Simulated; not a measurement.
Computed results, one entry a study.

### Simulated STM of Cu(110)-(2x1)-Pb, longbridge site

The cell holds 11 atoms: 10 Cu and 1 Pb. Cell: a = 3.610 Å, b = 5.105 Å, c = 24.292 Å, α = 90.0°, β = 90.0°, γ = 90.0°. Vacuum lies along c.

```
Cu Pb
1.0
     3.61000    0.00000    0.00000
     0.00000    5.10531    0.00000
     0.00000    0.00000   24.29152
Cu Pb
10 1
Direct
  0.00000 0.00000 0.34992
  0.00000 0.50000 0.34992
  0.50000 0.25000 0.40246
  0.50000 0.75000 0.40246
  0.00000 0.00000 0.45283
  0.00000 0.50000 0.45579
  0.50000 0.25413 0.50890
  0.50000 0.74587 0.50890
  0.00000 0.00000 0.55365
  0.00000 0.50000 0.56363
  0.50000 0.00000 0.63313
```

| Property | Result |
| --- | --- |
| method | plane-wave DFT, PBE, built-in PAW; Tersoff-Hamann images (and 1 further level or step) |
| program | unnamed code |
| settings of one run | cutoff 420 eV, 16×12×1 k-mesh, Fermi-Dirac occupations, smearing width 0.05 eV, surface Cu(110)-(2x1)-Pb, longbridge site, biases (-0.1, -0.5, -1, 0.1, 0.5, 1) V, heights (3.5) Å |
| cost | 4 runs, 6.9 min in all on 4 threads of Arm Neoverse V2, shared host (the runs of this entry) |
| notes | The program’s warnings: xc potential rough in thin density. Windows of 0.1 eV or less hold few states of the mesh, so their images are sensitive to sampling. The in-plane cell was held at the value typed in, not relaxed. Spin-orbit coupling is left out, which matters for the bands of elements this heavy. |
| work function | 3.72 eV |
| filled states, sample bias -0.1 V, setpoint the mean density at 3.5 Å | corrugation 0.51 Å, highest over Pb |
| filled states, sample bias -0.5 V, setpoint the mean density at 3.5 Å | corrugation 0.50 Å, highest over Pb |
| filled states, sample bias -1 V, setpoint the mean density at 3.5 Å | corrugation 0.61 Å, highest over Pb |
| empty states, sample bias +0.1 V, setpoint the mean density at 3.5 Å | corrugation 0.26 Å, highest over Pb |
| empty states, sample bias +0.5 V, setpoint the mean density at 3.5 Å | corrugation 0.67 Å, highest over Pb |
| empty states, sample bias +1 V, setpoint the mean density at 3.5 Å | corrugation 0.68 Å, highest over Pb |

The bright spots lie over Pb in the filled states and over Pb in the empty states, with corrugations from 0.26 to 0.68 Å. Between 3 and 5 Å the density falls as exp(−2κz) with κ from 0.94 to 1.13 Å⁻¹, so the current drops by a factor of 6.5 to 9.6 per ångström.

[Logs are printed without paths, hosts, clocks, repeated set-up lines and the standing remarks that a program may print on its own settings, such as how far it seeks lower states.]

[Hosts, paths, dates, database ids (printed as entryN), source tags and the programs' standing remarks are cut or masked in the printed files.]
